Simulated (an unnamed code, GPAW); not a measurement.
# Work function of Na/W(110) at several levels, part 2 of 3

Aim: the work function of both faces of Na/W(110), and its spread over functionals and bases.

GPAW 26.7.0 and the unnamed code; unnamed-code plane waves; slab in vacuum with a dipole correction, relaxation; PAW set soft_1 (the session's first sound run).

So far, upper work function (eV): step 2 (relaxation) 1.82.

## Step 3: The slab's potential

With the geometry fixed, the planar mean of the potential gives the vacuum level on each side.

This step: GPAW, PAW setups; slab in vacuum (GPAW 26.7.0).

run.py reads:

```python
import json
import numpy as np
from ase import Atoms
from gpaw import GPAW, PW

slab = Atoms(
    ['W', 'W', 'W', 'W', 'W', 'W', 'W', 'W', 'W', 'W', 'W', 'W', 'W', 'W', 'W', 'W', 'Na'],
    positions=[
        [0.00000, 0.00000, 9.00000],
        [2.23446, 0.00000, 11.23446],
        [-0.00000, 0.00000, 13.50203],
        [2.22615, 0.00000, 15.72788],
        [2.23446, 1.58000, 9.00000],
        [4.46891, 1.58000, 11.23446],
        [2.23446, 1.58000, 13.50324],
        [4.46891, 1.56558, 15.69361],
        [2.23446, -1.58000, 9.00000],
        [4.46891, -1.58000, 11.23446],
        [2.23446, -1.58000, 13.50324],
        [4.46891, -1.56558, 15.69361],
        [4.46891, 0.00000, 9.00000],
        [6.70337, 0.00000, 11.23446],
        [4.46891, 0.00000, 13.49287],
        [6.71168, -0.00000, 15.72788],
        [-0.00000, -0.00000, 18.37711]],
    cell=[[4.46891, -3.16, 0.0], [4.46891, 3.16, 0.0], [0.0, 0.0, 27.76356]],
    pbc=[True, True, False])

slab.calc = GPAW(mode=PW(400), xc='PBE', kpts={'size': (6, 6, 1), 'gamma': True},
                 occupations={'name': 'fermi-dirac', 'width': 0.1}, nbands='160%',
                 convergence={'density': 1e-05}, maxiter=200,
                 poissonsolver={'dipolelayer': 'xy'},
                 symmetry={'tolerance': 1e-3}, txt='slab.txt')
result = {}
energy = slab.get_potential_energy()
fermi = slab.calc.get_fermi_level()
v = slab.calc.get_electrostatic_potential().mean((0, 1)) - fermi
n = slab.calc.get_pseudo_density().mean((0, 1))
L = slab.cell[2, 2]
z = np.arange(len(v)) * L / len(v)
low, high = slab.positions[:, 2].min(), slab.positions[:, 2].max()
below, above = np.interp([low - 6.8, high + 6.8], z, v)
slopes = [np.interp(x, z, np.gradient(v, z)) for x in (low - 6.8, high + 6.8)]
eps = np.array([[slab.calc.get_eigenvalues(k, s) for k in range(len(slab.calc.get_ibz_k_points()))]
                for s in range(slab.calc.get_number_of_spins())]) - fermi
top, bottom = eps[eps < 0].max(), eps[eps > 0].min()
dipole = slab.get_dipole_moment()[2]
print(f'energy {energy:.4f} eV, Fermi level {fermi:.4f} eV, dipole {dipole:.5f} e A')
print(f'potential 6.8 A off the faces, from the Fermi level: lower {below:.4f} eV, upper {above:.4f} eV')
print(f'slope of the potential there: lower {slopes[0]:.5f}, upper {slopes[1]:.5f} eV/A')
print(f'nearest levels on the mesh: {top:.4f} and {bottom:.4f} eV')
print('magnetic moment', round(slab.get_magnetic_moment(), 3))
result.update(energy=energy, fermi=fermi, dipole=dipole, below=below, above=above, slopes=slopes, edges=[top, bottom],
              z=z.tolist(), v=v.tolist(), n=n.tolist(), positions=slab.positions.tolist(),
              forces=slab.get_forces(apply_constraint=False).tolist(), moments=slab.get_magnetic_moments().tolist())
json.dump(result, open('result.json', 'w'))
```

The run is started by

```console
OMP_NUM_THREADS=1 OPENBLAS_NUM_THREADS=1 python run.py
```

What it wrote:

```text
energy -175.6513 eV, Fermi level 2.6677 eV, dipole 0.48117 e A
potential 6.8 A off the faces, from the Fermi level: lower 4.8967 eV, upper 1.8156 eV
slope of the potential there: lower 0.00017, upper 0.00112 eV/A
nearest levels on the mesh: -0.0112 and 0.0036 eV
magnetic moment 0.0
```

This step gave:

```yaml
dipole_along_the_normal: 0.4812 e·Å
levels_nearest_the_fermi_level_on_the_mesh: -0.01122, 0.003594 eV from the Fermi level
upper_work_function: 1.816 eV
lower_work_function: 4.897 eV
```

The electrostatic potential energy of an electron (without an applied field's), less the Fermi level, planar mean oscillates, so the rows of the table below give means over windows of 1 Å about each position, cut where the curve ends. Its maxima inside the range that stand out by 2 % of the span (Å: eV): 1.3: 4.90, 10.1: -2.75, 12.3: -2.63, 14.6: -2.95, 17.5: 2.72. Its minima: 9.0: -29.1, 11.2: -29.8, 13.5: -29.8, 15.7: -29.2, 18.5: 0.347.

The electrostatic potential energy of an electron (without an applied field's), less the Fermi level, planar mean by z; means over each step:

```
z (Å)  electrostatic potential energy of an electron (without an applied field's), less the Fermi level, planar mean (eV)
    0                                                                                                                4.32
    1                                                                                                                4.90
    2                                                                                                                4.90
    3                                                                                                                4.90
    4                                                                                                                4.90
    5                                                                                                                4.89
    6                                                                                                                4.83
    7                                                                                                                4.14
    8                                                                                                               -3.10
    9                                                                                                               -23.6
   10                                                                                                               -5.99
   11                                                                                                               -22.1
   12                                                                                                               -9.47
   13                                                                                                               -16.0
   14                                                                                                               -16.1
   15                                                                                                               -10.6
   16                                                                                                               -20.5
   17                                                                                                               0.447
   18                                                                                                                1.49
   19                                                                                                               0.972
   20                                                                                                                1.64
   21                                                                                                                1.78
   22                                                                                                                1.81
   23                                                                                                                1.81
   24                                                                                                                1.82
   25                                                                                                                1.82
   26                                                                                                                1.82
   27                                                                                                                1.85
```

The pseudo valence density, planar mean oscillates, so the rows of the table below give means over windows of 2.26 Å about each position, cut where the curve ends. Its maxima inside the range that stand out by 2 % of the span (Å: e/Å³): 9.0: 1.84, 11.3: 1.81, 13.6: 1.81, 15.6: 1.81, 18.3: 0.300. Its minima: 10.1: 0.356, 12.3: 0.339, 14.6: 0.365, 17.7: 0.0550.

The pseudo valence density, planar mean by z; means over each step:

z (Å), pseudo valence density, planar mean (e/Å³) and a bar:
```
     3.39       0.00 
     5.65       0.00 
     7.91       0.47 ###############
    10.17       0.90 #############################
    12.43       0.87 #############################
    14.69       0.91 ##############################
    16.95       0.38 ############
    19.21       0.08 ###
    21.47       0.00 
    23.73       0.00
```

Force by atom:

```
atom  x (eV/Å)  y (eV/Å)  z (eV/Å)   size
  W1     0.000     0.000     0.380  0.380
  W2    -0.002     0.000    -0.356  0.356
  W3     0.000     0.000     0.006  0.006
  W4     0.004     0.000    -0.011  0.011
  W5     0.000     0.000     0.386  0.386
  W6     0.000     0.018    -0.380  0.381
  W7     0.000     0.000     0.007  0.007
  W8     0.000    -0.014    -0.015  0.021
  W9     0.000     0.000     0.386  0.386
 W10     0.000    -0.018    -0.380  0.381
 W11     0.000     0.000     0.007  0.007
 W12     0.000     0.014    -0.015  0.021
 W13     0.000     0.000     0.386  0.386
 W14     0.002     0.000    -0.356  0.356
 W15     0.000     0.000     0.006  0.006
 W16    -0.004     0.000    -0.011  0.011
Na17     0.000     0.000    -0.018  0.018
```

The potential is flat to 0.001 eV/Å where it is read, so the vacuum is wide enough. The geometry is the other program's minimum; here the largest force on a free atom is 0.021 eV/Å.

## Step 4: Self-consistent run: xc = "revPBE"

The same geometry under revPBE, to see how far the functional moves the levels against the vacuum.

Edit run.py of step 3 so:

```diff
@@ -28,3 +28,3 @@
 
-slab.calc = GPAW(mode=PW(400), xc='PBE', kpts={'size': (6, 6, 1), 'gamma': True},
+slab.calc = GPAW(mode=PW(400), xc='revPBE', kpts={'size': (6, 6, 1), 'gamma': True},
                  occupations={'name': 'fermi-dirac', 'width': 0.1}, nbands='160%',
```

What it wrote:

```text
energy -168.9485 eV, Fermi level 2.7696 eV, dipole 0.48528 e A
potential 6.8 A off the faces, from the Fermi level: lower 4.7853 eV, upper 1.6779 eV
slope of the potential there: lower 0.00017, upper 0.00117 eV/A
nearest levels on the mesh: -0.0127 and 0.0099 eV
magnetic moment 0.0
```

Numbers from this step:

```yaml
dipole_along_the_normal: 0.4853 e·Å
levels_nearest_the_fermi_level_on_the_mesh: -0.01273, 0.009869 eV from the Fermi level
upper_work_function: 1.678 eV
lower_work_function: 4.785 eV
```

The electrostatic potential energy of an electron (without an applied field's), less the Fermi level, planar mean oscillates, so the rows of the table below give means over windows of 1 Å about each position, cut where the curve ends. Its maxima inside the range that stand out by 2 % of the span (Å: eV): 1.3: 4.79, 10.1: -2.82, 12.3: -2.69, 14.6: -3.02, 17.5: 2.63. Its minima: 9.0: -29.2, 11.2: -29.8, 13.5: -29.8, 15.7: -29.3, 18.5: 0.228.

Table of electrostatic potential energy of an electron (without an applied field's), less the Fermi level, planar mean by z; means over each step:

| z (Å) | electrostatic potential energy of an electron (without an applied field's), less the Fermi level, planar mean (eV) |
| --- | --- |
| 0 | 4.21 |
| 1 | 4.79 |
| 2 | 4.79 |
| 3 | 4.78 |
| 4 | 4.78 |
| 5 | 4.78 |
| 6 | 4.72 |
| 7 | 4.05 |
| 8 | -3.17 |
| 9 | -23.7 |
| 10 | -6.06 |
| 11 | -22.2 |
| 12 | -9.53 |
| 13 | -16.1 |
| 14 | -16.2 |
| 15 | -10.7 |
| 16 | -20.6 |
| 17 | 0.376 |
| 18 | 1.39 |
| 19 | 0.840 |
| 20 | 1.50 |
| 21 | 1.64 |
| 22 | 1.67 |
| 23 | 1.68 |
| 24 | 1.68 |
| 25 | 1.68 |
| 26 | 1.68 |
| 27 | 1.72 |

The pseudo valence density, planar mean oscillates, so the rows of the table below give means over windows of 2.26 Å about each position, cut where the curve ends. Its maxima inside the range that stand out by 2 % of the span (Å: e/Å³): 9.0: 1.84, 11.3: 1.81, 13.6: 1.81, 15.6: 1.81, 18.3: 0.300. Its minima: 10.1: 0.356, 12.3: 0.339, 14.6: 0.365, 17.7: 0.0549.

Table of pseudo valence density, planar mean by z; means over each step:

| z (Å) | pseudo valence density, planar mean (e/Å³) |
| --- | --- |
| 3.39 | 8.5e-6 |
| 5.65 | 0.00206 |
| 7.91 | 0.470 |
| 10.17 | 0.896 |
| 12.43 | 0.873 |
| 14.69 | 0.914 |
| 16.95 | 0.379 |
| 19.21 | 0.0847 |
| 21.47 | 3.4e-4 |
| 23.73 | 1.2e-5 |

Force by atom:

| atom | x (eV/Å) | y (eV/Å) | z (eV/Å) | size |
| --- | --- | --- | --- | --- |
| W1 | 0.000 | 0.000 | 0.242 | 0.242 |
| W2 | -0.002 | 0.000 | -0.353 | 0.353 |
| W3 | 0.000 | 0.000 | -0.009 | 0.009 |
| W4 | 0.011 | 0.000 | 0.118 | 0.119 |
| W5 | 0.000 | 0.000 | 0.246 | 0.246 |
| W6 | 0.000 | 0.020 | -0.379 | 0.379 |
| W7 | 0.000 | 0.000 | -0.005 | 0.005 |
| W8 | 0.000 | -0.027 | 0.092 | 0.096 |
| W9 | 0.000 | 0.000 | 0.246 | 0.246 |
| W10 | 0.000 | -0.020 | -0.379 | 0.379 |
| W11 | 0.000 | 0.000 | -0.005 | 0.005 |
| W12 | 0.000 | 0.027 | 0.092 | 0.096 |
| W13 | 0.000 | 0.000 | 0.248 | 0.248 |
| W14 | 0.002 | 0.000 | -0.353 | 0.353 |
| W15 | 0.000 | 0.000 | -0.003 | 0.003 |
| W16 | -0.011 | 0.000 | 0.118 | 0.119 |
| Na17 | 0.000 | 0.000 | 0.076 | 0.076 |

The upper face's work function is 1.678 eV, against 1.816 eV in the first plane-wave PBE run at this geometry.

## Step 5: Self-consistent run: xc = "RPBE"

The same geometry under RPBE, to see how far the functional moves the levels against the vacuum.

Edit run.py of step 4 so:

```diff
@@ -28,3 +28,3 @@
 
-slab.calc = GPAW(mode=PW(400), xc='revPBE', kpts={'size': (6, 6, 1), 'gamma': True},
+slab.calc = GPAW(mode=PW(400), xc='RPBE', kpts={'size': (6, 6, 1), 'gamma': True},
                  occupations={'name': 'fermi-dirac', 'width': 0.1}, nbands='160%',
```

What it wrote:

```text
energy -167.4013 eV, Fermi level 2.7681 eV, dipole 0.47504 e A
potential 6.8 A off the faces, from the Fermi level: lower 4.7704 eV, upper 1.7286 eV
slope of the potential there: lower 0.00017, upper 0.00115 eV/A
nearest levels on the mesh: -0.0132 and 0.0106 eV
magnetic moment 0.0
```

Numbers from this step:

```yaml
dipole_along_the_normal: 0.4750 e·Å
levels_nearest_the_fermi_level_on_the_mesh: -0.01317, 0.01057 eV from the Fermi level
upper_work_function: 1.729 eV
lower_work_function: 4.770 eV
```

The electrostatic potential energy of an electron (without an applied field's), less the Fermi level, planar mean oscillates, so the rows of the table below give means over windows of 1 Å about each position, cut where the curve ends. Its maxima inside the range that stand out by 2 % of the span (Å: eV): 1.3: 4.77, 10.1: -2.85, 12.3: -2.72, 14.6: -3.04, 17.5: 2.61. Its minima: 9.0: -29.2, 11.2: -29.9, 13.5: -29.8, 15.7: -29.3, 18.5: 0.233.

Table of electrostatic potential energy of an electron (without an applied field's), less the Fermi level, planar mean by z; means over each step:

z (Å), electrostatic potential energy of an electron (without an applied field's), less the Fermi level, planar mean (eV) and a bar from the least value:
```
        0        4.2 #############################
        1        4.8 ##############################
        2        4.8 ##############################
        3        4.8 ##############################
        4        4.8 ##############################
        5        4.8 ##############################
        6        4.7 ##############################
        7        4.0 #############################
        8       -3.2 ######################
        9      -23.7 
       10       -6.1 ###################
       11      -22.2 ##
       12       -9.6 ###############
       13      -16.1 ########
       14      -16.2 ########
       15      -10.7 ##############
       16      -20.6 ###
       17        0.4 #########################
       18        1.4 ##########################
       19        0.9 ##########################
       20        1.5 ###########################
       21        1.7 ###########################
       22        1.7 ###########################
       23        1.7 ###########################
       24        1.7 ###########################
       25        1.7 ###########################
       26        1.7 ###########################
       27        1.8 ###########################
```

The upper face's work function is 1.729 eV, against 1.816 eV in the first plane-wave PBE run at this geometry.

## Step 6: Self-consistent run: xc = "LDA"

The same geometry under LDA, to see how far the functional moves the levels against the vacuum.

Edit run.py of step 5 so:

```diff
@@ -28,3 +28,3 @@
 
-slab.calc = GPAW(mode=PW(400), xc='RPBE', kpts={'size': (6, 6, 1), 'gamma': True},
+slab.calc = GPAW(mode=PW(400), xc='LDA', kpts={'size': (6, 6, 1), 'gamma': True},
                  occupations={'name': 'fermi-dirac', 'width': 0.1}, nbands='160%',
```

What it wrote:

```text
energy -193.7185 eV, Fermi level 2.4073 eV, dipole 0.49423 e A
potential 6.8 A off the faces, from the Fermi level: lower 5.1554 eV, upper 1.9907 eV
slope of the potential there: lower 0.00018, upper 0.00113 eV/A
nearest levels on the mesh: -0.0035 and 0.0060 eV
magnetic moment 0.0
```

This step gave:

```
dipole along the normal                    : 0.4942 e·Å
levels nearest the Fermi level on the mesh : -0.003506, 0.005969 eV from the Fermi level
upper work function                        : 1.991 eV
lower work function                        : 5.155 eV
```

The upper face's work function is 1.991 eV, against 1.816 eV in the first plane-wave PBE run at this geometry.

## Step 7: Real-space grid: mode = "fd"

A real-space grid is a second complete basis, so it checks the plane-wave result.

Edit run.py of step 6 so:

```diff
@@ -3,3 +3,3 @@
 from ase import Atoms
-from gpaw import GPAW, PW
+from gpaw import GPAW
 
@@ -28,3 +28,3 @@
 
-slab.calc = GPAW(mode=PW(400), xc='LDA', kpts={'size': (6, 6, 1), 'gamma': True},
+slab.calc = GPAW(mode='fd', h=0.18, xc='PBE', kpts={'size': (6, 6, 1), 'gamma': True},
                  occupations={'name': 'fermi-dirac', 'width': 0.1}, nbands='160%',
```

What it wrote:

```text
energy -176.0947 eV, Fermi level -3.3561 eV, dipole 0.48076 e A
potential 6.8 A off the faces, from the Fermi level: lower 4.8962 eV, upper 1.8159 eV
slope of the potential there: lower -0.00001, upper 0.00006 eV/A
nearest levels on the mesh: -0.0108 and 0.0040 eV
magnetic moment 0.0
```

Numbers from this step:

* dipole along the normal: 0.4808 e·Å
* levels nearest the Fermi level on the mesh: -0.01084, 0.003976 eV from the Fermi level
* upper work function: 1.816 eV
* lower work function: 4.896 eV

The upper face's work function is 1.816 eV, against 1.816 eV in the first plane-wave PBE run at this geometry.

## Step 8: Result by level

Results by setting:

```csv
no.,run,upper work function (eV),lower work function (eV)
1,pw,1.816,4.897
2,revPBE,1.678,4.785
3,RPBE,1.729,4.770
4,LDA,1.991,5.155
5,fd,1.816,4.896
```

(Part 2 of 3 ends here.)

[Logs are printed without paths, hosts, clocks, repeated set-up lines and the standing remarks that a program may print on its own settings, such as how far it seeks lower states.]

[Hosts, paths, dates, database ids (printed as entryN), source tags and the programs' standing remarks are cut or masked in the printed files.]
